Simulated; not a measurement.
## The Ta2CS2 MXene monolayer between two gates

Wanted: Fermi level and gate voltage of the Ta2CS2 MXene monolayer as it is charged.

Main program and level: unnamed code; plane-wave DFT, PBE-D3(BJ), built-in PAW.

### 1. Starting point

The cell holds 5 atoms: 2 S, 2 Ta and 1 C. Cell: a = 3.226 Å, b = 3.226 Å, c = 43.216 Å, α = 90.0°, β = 90.0°, γ = 120.0°. Vacuum lies along c.

Structure file:

```cif
data_structure
_symmetry_space_group_name_H-M 'P 1'
_symmetry_Int_Tables_number 1
_cell_length_a 3.2261
_cell_length_b 3.2261
_cell_length_c 43.2164
_cell_angle_alpha 90.000
_cell_angle_beta 90.000
_cell_angle_gamma 120.000
_cell_volume 389.52
loop_
_atom_site_label
_atom_site_type_symbol
_atom_site_fract_x
_atom_site_fract_y
_atom_site_fract_z
_atom_site_occupancy
S1 S 0.33333 0.66667 0.42924 1
Ta2 Ta 0.66667 0.33333 0.47055 1
C3 C 0.00000 0.00000 0.50000 1
Ta4 Ta 0.33333 0.66667 0.52945 1
S5 S 0.66667 0.33333 0.57076 1
```

### 2. Relaxing the slab

The starting cell is a guess, so the in-plane lattice and the atoms are relaxed first, with the slab cut off from its images along the normal.

input.yaml

```yaml
crystal:
  lattice:
    - [3.22608, 0.0, 0.0]
    - [-1.61304, 2.7938672346, 0.0]
    - [0.0, 0.0, 43.2163980777]
  atoms:
    - { symbol: S, position: [0.3333333333, 0.6666666667, 0.4292352168] }
    - { symbol: Ta, position: [0.6666666667, 0.3333333333, 0.470545319] }
    - { symbol: C, position: [0.0, 0.0, 0.5] }
    - { symbol: Ta, position: [0.3333333333, 0.6666666667, 0.529454681] }
    - { symbol: S, position: [0.6666666667, 0.3333333333, 0.5707647832] }
  periodic: [true, true, false]
kpoints:
  mp_grid: { grid: [12, 12, 1] }
hamiltonian:
  xc: pbe
  dispersion: d3bj
scf:
  occupations: { method: fermi_dirac, width: 0.05 }
  convergence: { dr2_threshold: 1.0e-09 }
relax:
  f_tol: 0.004
  max_steps: 90
  cell: {}
output:
  write_potential: true
  write_density: true
  volumetric_format: npy
```

The run is started by

```console
dft run input.yaml --threads 4 --pin off --max-ram 12288MiB --backend cpu --events-out ev --progress --plain --runs-dir out
```

Numbers of over 12 decimals in the logs are rounded to 6 here.

The program printed:

```text
Warning: relax.cell: scf.convergence.dr2_threshold = 1e-9 eV is looser than the 1.92501461973e-10 eV advised for a relaxation that steers and ends on the stress (1e-10 eV for each atom of the cell: 5, times the square of relax.cell.stress_2d_tol = 0.05 N/m over 16.1 Å (the atoms' height at the walk's start and 5 Å past either face), 3.102e-2 GPa, over a crystal's default 0.05). What an SCF threshold leaves in a stress goes as its square root, and in the free energy as the threshold itself, and one threshold admits the most on a small cell: [figures from the program's tests cut] Set scf.convergence.dr2_threshold to 1.92501461973e-10 eV or tighter. [rest of the remark cut]
Engine: dft, aarch64-unknown-linux-gnu
Pseudopotentials: kind: paw
Pseudopotential: S, paw, valence charge 6, recommended cutoff 420 eV (normal), S.paw
Pseudopotential: Ta, paw, valence charge 13, recommended cutoff 420 eV (normal), Ta.paw
Pseudopotential: C, paw, valence charge 4, recommended cutoff 420 eV (normal), C.paw
Functional definition: PBE
  parameter kappa = 0.804
  parameter beta = 0.066725
  exchange = pbe_x(kappa = kappa, mu = beta*pi^2/3)
  correlation = pbe_c(beta = beta)
Crystal: 5 atoms, lattice volume = 389.520 Å³
Basis set: ecut = 420 eV, 7741 PW (Γ), exchange–correlation on 48×48×600 points (8 copies of the dense FFT grid, shifted against one another)
Bands: 26, of which v1, the nominal top of the filled ones, is band 21 counted from 1 (20 counted from 0)
Symmetry: 12 space group operations
Space group: P-3m1 (ITA 164), of the structure as read, at distance tolerance 7.3e-5 Å
k-points: 19 of 144
Non-local potential: S, projectors of the file, l = 0: 2, l = 1: 2, l = 2: 2
Non-local potential: Ta, projectors of the file, l = 0: 3, l = 1: 2, l = 2: 2, l = 3: 1
Non-local potential: C, projectors of the file, l = 0: 2, l = 1: 2, l = 2: 1
PAW form: soft (Blöchl's): semilocal exchange-correlation on the pseudo side does not see the compensation charge
PAW one-centre angular grid: S, 110 points (default); XC on 64 Gauss nodes
PAW one-centre angular grid: Ta, 590 points (default); XC on 64 Gauss nodes
PAW one-centre angular grid: C, 110 points (default); XC on 64 Gauss nodes
Initial density: superposition of atomic densities (neutral atoms: chi_scale 0, normalization atom), corrected by the library's trained network
Initial wavefunctions: pseudopotential atomic-orbital guess
Functional: x = pbe(κ = 0.804, μ = 0.219515), c = pbe(β = 0.066725)
SCF iter   1: F=—  HF=-21925.524013 eV  |F-HF|=—  |Δ(HF+E_count)|=         —  Δρ=1.76e-3  dr2=6.50e-2  ethr=1.77e-3  ⟨swp⟩=14.1  Hψ=3863  notcnv=0
preconditioner: auto → LDOS  [metal: Δε(μ)=0.069 eV  Ē_g=7.717 eV  σ=0.050 eV  W_gap=0.33  n_scr=24 (ndim 8)  ℏωp=9.6 eV  f_vac=0.770  D(μ)=2.02/eV (n_scr^D=12)  β→1.0]
SCF iter   2: F=—  HF=-21925.524129 eV  |F-HF|=—  |Δ(HF+E_count)|=   1.16e-4  Δρ=6.50e-4  dr2=4.55e-3  ethr=1.55e-4  ⟨swp⟩=4.0  Hψ=1272  notcnv=0  defer=1
SCF iter   3: F=—  HF=-21925.523873 eV  |F-HF|=—  |Δ(HF+E_count)|=   2.56e-4  Δρ=1.90e-4  dr2=4.38e-4  ethr=1.08e-5  ⟨swp⟩=3.3  Hψ=991  notcnv=0  defer=1
SCF iter   4: F=—  HF=-21925.523869 eV  |F-HF|=—  |Δ(HF+E_count)|=   4.62e-6  Δρ=5.65e-5  dr2=1.80e-5  ethr=1.04e-6  ⟨swp⟩=3.5  Hψ=1105  notcnv=0  defer=1
SCF iter   5: F=—  HF=-21925.523880 eV  |F-HF|=—  |Δ(HF+E_count)|=   1.17e-5  Δρ=1.16e-5  dr2=3.07e-7  ethr=4.28e-8  ⟨swp⟩=3.4  Hψ=1161  notcnv=0  defer=1
SCF iter   6: F=—  HF=-21925.523703 eV  |F-HF|=—  |Δ(HF+E_count)|=   1.77e-4  Δρ=2.50e-6  dr2=1.65e-8  ethr=7.30e-10  ⟨swp⟩=3.8  Hψ=1282  notcnv=0  defer=1
SCF iter   7: F=-21925.523703 eV  HF=-21925.523703 eV  |F-HF|=1.23e-8  |Δ(HF+E_count)|=   9.35e-8  Δρ=6.69e-7  dr2=9.11e-10  ethr=2.38e-12  ⟨swp⟩=15.2  Hψ=5023  notcnv=0
SCF 1 converged in 7 iterations: F = -21925.523703 eV  dr2 = 9.11e-10
  greatest PAW one-centre occupation: 0.999 electrons in one spin orbital (limit 2), on the Ta atom at site 3 (counted from 0), in its partial waves of l = 0
relax step   1: F+E_penalty+E_count = -21925.52370336 eV  Δ(F+E_penalty+E_count) = +0.000e0 eV  max|allowed force component| = 1.952e0 eV/Å  Δτ_max = 0.0000 Å  P = -4.967 N/m  Ω = 389.520 Å³  fix = [c, alpha, beta]  reactions: c -0.000 N/m  (7 SCF iters, accepted)
Crystal: 5 atoms, lattice volume = 388.713 Å³
Initial density: handed on by an earlier stage of this run
Initial wavefunctions: those handed on with the density
iter 1 solved again at ethr=7.68e-4 eV; its pass at ethr=3.10e-3 eV (dr2=3.22e-1 eV) is discarded
SCF iter   1: F=—  HF=-21926.018842 eV  |F-HF|=—  |Δ(HF+E_count)|=         —  Δρ=5.85e-3  dr2=3.37e-1  ethr=7.68e-4  ⟨swp⟩=2.6  Hψ=4738  notcnv=0
preconditioner: auto → LDOS  [metal: Δε(μ)=0.057 eV  Ē_g=8.089 eV  σ=0.050 eV  W_gap=0.28  n_scr=24 (ndim 8)  ℏωp=9.6 eV  f_vac=0.782  D(μ)=1.95/eV (n_scr^D=12)  β→1.0]
SCF iter   2: F=—  HF=-21925.987086 eV  |F-HF|=—  |Δ(HF+E_count)|=   3.18e-2  Δρ=2.26e-3  dr2=5.72e-2  ethr=7.68e-4  ⟨swp⟩=4.6  Hψ=1039  notcnv=0
SCF iter   3: F=—  HF=-21925.976099 eV  |F-HF|=—  |Δ(HF+E_count)|=   1.10e-2  Δρ=6.71e-4  dr2=4.73e-3  ethr=1.36e-4  ⟨swp⟩=3.9  Hψ=1182  notcnv=0  defer=2
SCF iter   4: F=—  HF=-21925.975328 eV  |F-HF|=—  |Δ(HF+E_count)|=   7.71e-4  Δρ=1.35e-4  dr2=1.03e-4  ethr=1.13e-5  ⟨swp⟩=3.5  Hψ=1038  notcnv=0
SCF iter   5: F=—  HF=-21925.975359 eV  |F-HF|=—  |Δ(HF+E_count)|=   3.04e-5  Δρ=3.21e-5  dr2=6.03e-6  ethr=2.46e-7  ⟨swp⟩=3.4  Hψ=1183  notcnv=0
SCF iter   6: F=—  HF=-21925.975413 eV  |F-HF|=—  |Δ(HF+E_count)|=   5.45e-5  Δρ=7.91e-6  dr2=1.68e-7  ethr=1.44e-8  ⟨swp⟩=3.5  Hψ=1204  notcnv=0
SCF iter   7: F=—  HF=-21925.975233 eV  |F-HF|=—  |Δ(HF+E_count)|=   1.80e-4  Δρ=2.41e-6  dr2=2.06e-8  ethr=4.01e-10  ⟨swp⟩=3.7  Hψ=1241  notcnv=0
SCF iter   8: F=-21925.975233 eV  HF=-21925.975233 eV  |F-HF|=1.57e-8  |Δ(HF+E_count)|=   2.73e-8  Δρ=5.28e-7  dr2=5.32e-10  ethr=2.38e-12  ⟨swp⟩=13.2  Hψ=5601  notcnv=0
SCF 2 converged in 8 iterations: F = -21925.975233 eV  dr2 = 5.32e-10
relax step   2: F+E_penalty+E_count = -21925.97523318 eV  Δ(F+E_penalty+E_count) = -4.515e-1 eV  max|allowed force component| = 2.724e-1 eV/Å  Δτ_max = 0.1948 Å  P = +2.118 N/m  Ω = 388.713 Å³  energy of the carried Pulay correction = +9.886e-5 eV  fix = [c, alpha, beta]  reactions: c +0.000 N/m  (8 SCF iters, accepted)
Crystal: 5 atoms, lattice volume = 399.568 Å³
Basis set: ecut = 420 eV, 7933 PW (Γ), exchange–correlation on 48×48×600 points (8 copies of the dense FFT grid, shifted against one another)
iter 1 solved again at ethr=3.11e-5 eV; its pass at ethr=3.10e-3 eV (dr2=1.31e-2 eV) is discarded
SCF iter   1: F=—  HF=-21926.000117 eV  |F-HF|=—  |Δ(HF+E_count)|=         —  Δρ=2.20e-3  dr2=1.35e-2  ethr=3.11e-5  ⟨swp⟩=4.5  Hψ=5216  notcnv=0
preconditioner: auto → LDOS  [metal: Δε(μ)=0.036 eV  Ē_g=8.103 eV  σ=0.050 eV  W_gap=0.18  n_scr=24 (ndim 8)  ℏωp=9.5 eV  f_vac=0.784  D(μ)=2.02/eV (n_scr^D=12)  β→1.0]
SCF iter   2: F=—  HF=-21925.998072 eV  |F-HF|=—  |Δ(HF+E_count)|=   2.04e-3  Δρ=5.86e-4  dr2=1.28e-3  ethr=3.11e-5  ⟨swp⟩=2.3  Hψ=787  notcnv=0
SCF iter   3: F=—  HF=-21925.997909 eV  |F-HF|=—  |Δ(HF+E_count)|=   1.63e-4  Δρ=1.71e-4  dr2=1.54e-4  ethr=3.05e-6  ⟨swp⟩=4.0  Hψ=1161  notcnv=0
SCF iter   4: F=—  HF=-21925.997875 eV  |F-HF|=—  |Δ(HF+E_count)|=   3.39e-5  Δρ=3.74e-5  dr2=9.34e-6  ethr=3.67e-7  ⟨swp⟩=3.5  Hψ=1083  notcnv=0
SCF iter   5: F=—  HF=-21925.997800 eV  |F-HF|=—  |Δ(HF+E_count)|=   7.53e-5  Δρ=8.24e-6  dr2=4.05e-7  ethr=2.22e-8  ⟨swp⟩=3.4  Hψ=1118  notcnv=0
SCF iter   6: F=—  HF=-21925.997621 eV  |F-HF|=—  |Δ(HF+E_count)|=   1.79e-4  Δρ=2.07e-6  dr2=1.08e-8  ethr=9.65e-10  ⟨swp⟩=3.7  Hψ=1185  notcnv=0
SCF iter   7: F=-21925.997621 eV  HF=-21925.997621 eV  |F-HF|=1.42e-8  |Δ(HF+E_count)|=   8.91e-8  Δρ=4.73e-7  dr2=5.55e-10  ethr=2.38e-12  ⟨swp⟩=15.3  Hψ=5196  notcnv=0
SCF 3 converged in 7 iterations: F = -21925.997621 eV  dr2 = 5.55e-10
relax step   3: F+E_penalty+E_count = -21925.99762116 eV  Δ(F+E_penalty+E_count) = -2.239e-2 eV  max|allowed force component| = 3.433e-1 eV/Å  Δτ_max = 0.0653 Å  P = -0.488 N/m  Ω = 399.568 Å³  energy of the carried Pulay correction = -1.214e-3 eV  fix = [c, alpha, beta]  reactions: c -0.000 N/m  (7 SCF iters, accepted)
[...]
relax step   4: F+E_penalty+E_count = -21926.00346834 eV  Δ(F+E_penalty+E_count) = -5.847e-3 eV  max|allowed force component| = 2.828e-2 eV/Å  Δτ_max = 0.0147 Å  P = +0.082 N/m  Ω = 397.020 Å³  energy of the carried Pulay correction = -9.090e-4 eV  fix = [c, alpha, beta]  reactions: c +0.000 N/m  (7 SCF iters, accepted)
[...]
relax step   5: F+E_penalty+E_count = -21926.00347739 eV  Δ(F+E_penalty+E_count) = -9.053e-6 eV  max|allowed force component| = 3.873e-3 eV/Å  Δτ_max = 0.0008 Å  P = -0.000 N/m  Ω = 397.225 Å³  energy of the carried Pulay correction = -9.336e-4 eV  fix = [c, alpha, beta]  reactions: c -0.000 N/m  (5 SCF iters, accepted)
[...]
relax step   6: F+E_penalty+E_count = -21926.00456984 eV  Δ(F+E_penalty+E_count) = -1.092e-3 eV  max|allowed force component| = 4.133e-3 eV/Å  Δτ_max = 0.0000 Å  P = +0.020 N/m  Ω = 397.225 Å³  fix = [c, alpha, beta]  reactions: c +0.000 N/m  stress off target by 2.02e-2 N/m on what of the cell is left free  SCF on the basis re-selected at this cell (its energy is not comparable with the rows above)  (4 SCF iters)
[...]
relax step   7: F+E_penalty+E_count = -21926.00457039 eV  Δ(F+E_penalty+E_count) = -5.519e-7 eV  max|allowed force component| = 3.611e-4 eV/Å  Δτ_max = 0.0001 Å  P = +0.016 N/m  Ω = 397.225 Å³  fix = [c, alpha, beta]  reactions: c +0.000 N/m  (4 SCF iters, accepted)
iter 1 solved again at ethr=2.22e-7 eV; its pass at ethr=3.10e-3 eV (dr2=9.32e-5 eV) is discarded
SCF iter   1: F=—  HF=-21926.004835 eV  |F-HF|=—  |Δ(HF+E_count)|=         —  Δρ=7.17e-7  dr2=1.70e-9  ethr=2.22e-7  ⟨swp⟩=6.9  Hψ=6696  notcnv=0
eigensolver tolerance schedule: the retry pair's looser diagonalisation over-reported the residual by 54710.78 of it (diagonalisation noise at an unbounded share of the residual, at the tolerance the schedule requests for it); recorded, not acted on — ethr = c·dr2/N_el stays at c = 1.0e-1
SCF iter   2: F=—  HF=-21926.004570 eV  |F-HF|=—  |Δ(HF+E_count)|=   2.65e-4  Δρ=8.92e-7  dr2=3.33e-9  ethr=4.05e-12  ⟨swp⟩=8.3  Hψ=2782  notcnv=0
SCF iter   3: F=-21926.004570 eV  HF=-21926.004570 eV  |F-HF|=4.18e-10  |Δ(HF+E_count)|=   2.40e-9  Δρ=4.12e-7  dr2=4.74e-10  ethr=2.38e-12  ⟨swp⟩=17.1  Hψ=5513  notcnv=0
SCF 8 converged in 3 iterations: F = -21926.004570 eV  dr2 = 4.74e-10
relax step   8: F+E_penalty+E_count = -21926.00457039 eV  Δ(F+E_penalty+E_count) = +1.419e-10 eV  max|allowed force component| = 3.680e-4 eV/Å  Δτ_max = 0.0000 Å  P = +0.016 N/m  Ω = 397.225 Å³  fix = [c, alpha, beta]  reactions: c +0.000 N/m  stress off target by 1.62e-2 N/m on what of the cell is left free  SCF on the basis re-selected at this cell (its energy is not comparable with the rows above)  (3 SCF iters)
basis re-selected at this cell: Δ(F+E_penalty+E_count) = +1.419e-10 eV, ΔP = -0.000 N/m vs the last step (what re-selecting the basis moved, of the pressure what is left beyond the Pulay correction that the steps carried, after the strain that the cell walked since its last selection, with what the two solves' SCF thresholds leave and, on support functions, any second-order correction that the steps lacked; it is no  [...]
WARN: The output density's exchange-correlation potential varies sharply where the density is thin. Do not read a vacuum level from v_tot or v_xc, or from such a field of the output density. On a cell that repeats whose density bears no net charge and no dipole along the vacuum's axis use v_es (v_loc + v_h of the components); under efield.dipole_correction with no amplitude use v_es + v_field, which holds any externa [...]
SCF converged after 3 iterations
Free energy (F): -21926.004570 eV
Harris-Foulkes:  -21926.004570 eV  (|F-HF|=4.18e-10)
Internal energy: -21925.989137 eV  (E = F + TS)
E sigma→0 (E₀):  -21925.996854 eV
Entropy (-TS):   -0.015433 eV (-3.087 meV/atom)
Fermi energy:    -5.342178 eV
--- Per-component energies (eV) ---
  E_band       = -1072.329395
  E_kinetic    = 1037.115669
  E_local      = -152400.581470  (includes V_loc(G=0)·N_el)
  E_nonlocal   = 112.467944
  E_hartree    = 75533.771261
  E_xc         = -681.650020
  E_vxc        = -645.776062  (∫ρ·V_xc dr)
  E_paw        = -18093.225538  (= ΣΔE_a)
  E_vpaw       = -243.096221  (= ΣTr[D̂ρ^β])
  E_aug_tail   = 0.000322  (compensation charges beyond the density's cutoff)
  E_ewald      = 72567.842387
  E_disp       = -1.729693  (pairwise vdW)
  E_smearing   = -0.015433  (= −TS)
  E_closure    = -0.000000  (closes the sum)
  Σ components = -21926.004570   (vs F -21926.004570, Δ=0.00e0)
--- Forces (eV/Å), atoms counted from 1 ---
  atom   1  S     -0.00000000    -0.00000000     0.00036799
  atom   2  Ta     0.00000000    -0.00000000    -0.00006805
  atom   3  C     -0.00000000     0.00000000     0.00000000
  atom   4  Ta     0.00000000     0.00000000     0.00006805
  atom   5  S      0.00000000     0.00000000    -0.00036799
  max |Σ_I F_I| component: 2.78e-17 eV/Å
--- 2D stress c σ (N/m, compression-positive) ---
        0.016163       0.000000      -0.000000
       -0.000000       0.016163      -0.000000
       -0.000000      -0.000000       0.000000
  P = ½ c Tr σ = 0.0162 N/m
--- Band table (eV; the first three rows and the last of 19) ---
  k-point 0: bands = [... 17 lower, -7.5319, -6.0591, -6.0591, -5.5848, -5.5848, -5.4805, -3.5124, -3.5124, ... 1 higher]
  k-point 1: bands = [... 17 lower, -7.2477, -6.7710, -6.5449, -5.8708, -5.1766, -4.9664, -3.5409, -3.3380, ... 1 higher]
  k-point 2: bands = [... 17 lower, -7.5756, -7.2100, -6.9501, -6.4131, -4.8292, -4.5141, -3.4877, -2.8282, ... 1 higher]
  k-point 18: bands = [... 17 lower, -9.1502, -8.8509, -8.8509, -4.4542, -4.4542, -4.4154, -2.2859, -2.2859, ... 1 higher]
  the weakly bound empty levels are not read free of the cell's end (no_gap_told)
--- Relaxed structure (6 steps of the walk, 6 accepted, 2 SCFs on fresh bases) ---
  F+E_penalty+E_count = -21926.00457039 eV   max|allowed force component| = 3.680e-4 eV/Å   (the final SCF, on the basis selected at the relaxed cell)
  cell:  # Å, volume = 397.2246 Å³
    - [3.257831, 0.0, 0]
    - [-1.628915, 2.821364, 0]
    - [0, 0, 43.2163980777]
  atoms:
    - { symbol: S, position: [0.333333, 0.666667, 0.434925] }
    - { symbol: Ta, position: [0.666667, 0.333333, 0.472575] }
    - { symbol: C, position: [0, 0, 0.500000] }
    - { symbol: Ta, position: [0.333333, 0.666667, 0.527425] }
    - { symbol: S, position: [0.666667, 0.333333, 0.565075] }
```

Elapsed: 28 s, on 4 threads of Arm Neoverse V1, shared host; peak memory 0.81 GiB; 1.8 min of CPU time.

The steps of the relaxation:

| step | energy less that of the first step (eV) | largest force component (eV/Å) | volume (Å³) |
| --- | --- | --- | --- |
| 1 | 0.0000 | 1.9521 | 389.52 |
| 2 | -0.4515 | 0.2724 | 388.71 |
| 3 | -0.4739 | 0.3433 | 399.57 |
| 4 | -0.4798 | 0.0283 | 397.02 |
| 5 | -0.4798 | 0.0039 | 397.22 |
| 6* | -0.4809 | 0.0041 | 397.22 |
| 7 | -0.4809 | 0.0004 | 397.22 |
| 8* | -0.4809 | 0.0004 | 397.22 |

Relaxation steps marked * repeat the geometry before them on a plane-wave basis chosen anew for their cell, so energy and pressure can jump there.

The run keeps the 12 symmetry operations that it works with, so distortions that break them were not tested.

| cell as run | before | after | change |
| --- | --- | --- | --- |
| a (Å) | 3.226 | 3.258 | +1.0 % |
| b (Å) | 3.226 | 3.258 | +1.0 % |

The atoms that moved most (Å, along periodic axes as changes of fractional coordinates times the final cell, across vacuum about the mean position):

| atom | dx | dy | dz | length |
| --- | --- | --- | --- | --- |
| S1 | 0.000 | 0.000 | 0.246 | 0.246 |
| S5 | 0.000 | 0.000 | -0.246 | 0.246 |
| Ta2 | 0.000 | 0.000 | 0.088 | 0.088 |
| Ta4 | 0.000 | 0.000 | -0.088 | 0.088 |

The relaxed structure:

```cif
data_structure
_symmetry_space_group_name_H-M 'P 1'
_symmetry_Int_Tables_number 1
_cell_length_a 3.2578
_cell_length_b 3.2578
_cell_length_c 43.2164
_cell_angle_alpha 90.000
_cell_angle_beta 90.000
_cell_angle_gamma 120.000
_cell_volume 397.22
loop_
_atom_site_label
_atom_site_type_symbol
_atom_site_fract_x
_atom_site_fract_y
_atom_site_fract_z
_atom_site_occupancy
S1 S 0.33333 0.66667 0.43492 1
Ta2 Ta 0.66667 0.33333 0.47257 1
C3 C 0.00000 0.00000 0.50000 1
Ta4 Ta 0.33333 0.66667 0.52743 1
S5 S 0.66667 0.33333 0.56508 1
```

This step gave:

```
energy at zero smearing : -21925.9969 eV
```

The lattice constant a goes from 3.226 to 3.258 Å.

(Continued in part 2 of 4.)

[Logs are printed without paths, hosts, clocks, repeated set-up lines and the standing remarks that a program may print on its own settings, such as how far it seeks lower states.]

[Hosts, paths, dates, database ids (printed as entryN), source tags and the programs' standing remarks are cut or masked in the printed files.]

[Maps of the electrostatic potential energy from the program leave out the sawtooth potential of an applied field or a dipole correction, so their vacuum need not be flat; planar profiles and work functions include it.]
